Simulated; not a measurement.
## Phonons of LaZnGe in the AlB2 type

Symmetry: P-6m2, No. 187, hexagonal system. Conventional cell: a = 4.236 Å, b = 4.236 Å, c = 4.323 Å, α = 90.00°, β = 90.00°, γ = 120.00°. La has 6 Ge at 3.26 Å and 6 Zn at 3.26 Å nearest. Ge has 3 Zn at 2.45 Å and 6 La at 3.26 Å nearest. Nearest to Zn lie 3 Ge at 2.45 Å and 6 La at 3.26 Å. Farther neighbours are not listed.

```
La Ge Zn
1.0
     4.23633    0.00000    0.00000
    -2.11817    3.66877    0.00000
     0.00000    0.00000    4.32259
La Ge Zn
1 1 1
Direct
  0.00000 0.00000 0.00000
  0.33333 0.66667 0.50000
  0.66667 0.33333 0.50000
```

```
method                                              : DFT PBEsol, scalar-relativistic, plane waves, PAW; PAW set soft_1
program                                             : unnamed code
settings of one run                                 : cutoff 420 eV, 6×6×6 k-mesh, Methfessel-Paxton occupations, smearing width 0.2 eV, 3×3×2 q-mesh, PAW set soft 1
cost                                                : 6 runs, 4.4 min in all on 4 threads of Intel Xeon Platinum 8259CL at 2.50GHz (Skylake/Cascade Lake), shared host (the runs of this entry)
notes                                               : The structure was built from a prototype and need not be the compound’s stable phase. The program’s warnings: eigensolver not converged and vibrations at or below zero. The structure is a hand-built model. The structure was built by hand as an ordered model, and its stability against other phases was not tested.
phonon run of the rows without a label of their own : PBEsol, q 3×3×2, k 6×6×6
softest mode on the q mesh                          : -20.5 cm⁻¹ at q = (0, 0, 0.5)
highest frequency, solved or plainly interpolated   : 247 cm⁻¹
```

The lattice is dynamically unstable at this level: a mode at q = (0, 0, 0.5) is imaginary, 20.5i cm⁻¹, so no harmonic coupling constant or resistivity is defined for this structure. These meshes are coarse, and single modes of a metal can move by tens of cm⁻¹ with the k mesh. The mode is weak and these meshes are coarse, so a denser k mesh or another smearing could remove it. The phonon runs are not spin-polarised.

[Logs are printed without paths, hosts, clocks, repeated set-up lines and the standing remarks that a program may print on its own settings, such as how far it seeks lower states.]

[Hosts, paths, dates, database ids (printed as entryN), source tags and the programs' standing remarks are cut or masked in the printed files.]
